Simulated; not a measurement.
Computed results, one entry a study.

### Structural relaxation of twisted Janus MoSSe bilayer, 13.17° (114 atoms)

The cell holds 114 atoms: 38 Mo, 38 S and 38 Se. Cell: a = 14.036 Å, b = 14.036 Å, c = 21.660 Å, α = 90.0°, β = 90.0°, γ = 120.0°. It derives from MoSeS (Janus MoSSe). Janus MoSSe (a = 3.22 A) under Janus MoSSe (a = 3.22 A), bilayer, commensurate cell of 19 unit cells a layer, twist 13.17 deg; facing atoms 3.2 A apart; 12 A of vacuum; flat layers, displaced by a Gaussian of 0.01 A; then relaxed. Regions: layer 1, 57 atoms (19 Mo, 19 S and 19 Se); layer 2, 57 atoms (19 Mo, 19 S and 19 Se). Vacuum lies along c.

* method: Kohn-Sham DFT, PBE+D3(BJ), PAW (set soft_2), plane waves
* program: unnamed code
* settings of one run: cutoff 420 eV, 1×1×1 k-mesh, fixed occupations
* cost: 3 runs, 5.6 min in all on 8 threads of Intel Xeon Platinum 8175M at 2.50GHz (Skylake/Cascade Lake), shared host (the runs of this entry)
* notes: One k-point samples the zone, so gaps and level spacings can miss the band edges. The program’s warnings: xc potential rough in thin density. Only the Γ point is sampled, in a cell whose shortest periodic width is 12 Å.
* energy change in the relaxation: -2.924 meV/atom
* r.m.s. displacement: 0.029 Å
* largest displacement: 0.056 Å
* free energy per atom: -3776.8691 eV/atom
* r.m.s. force component: 0.00465 eV/Å
* spacing of highest filled and lowest empty level: 1.202 eV
* wall time of the 3 DFT runs: 5.6 min

Relaxation lowers the energy by 2.92 meV/atom and moves atoms by 0.029 Å r.m.s.; the r.m.s. force component goes from 0.20 to 0.0046 eV/Å, and the gap from 1.19 to 1.20 eV. By the final cutoffs no bond was broken or made. From the first step to the last the energy fell by 0.333 eV, and the largest move was 0.06 Å (S44, with 1 other atom within 2 % of it).

[Hosts, paths, dates, database ids (printed as entryN), source tags and the programs' standing remarks are cut or masked in the printed files.]
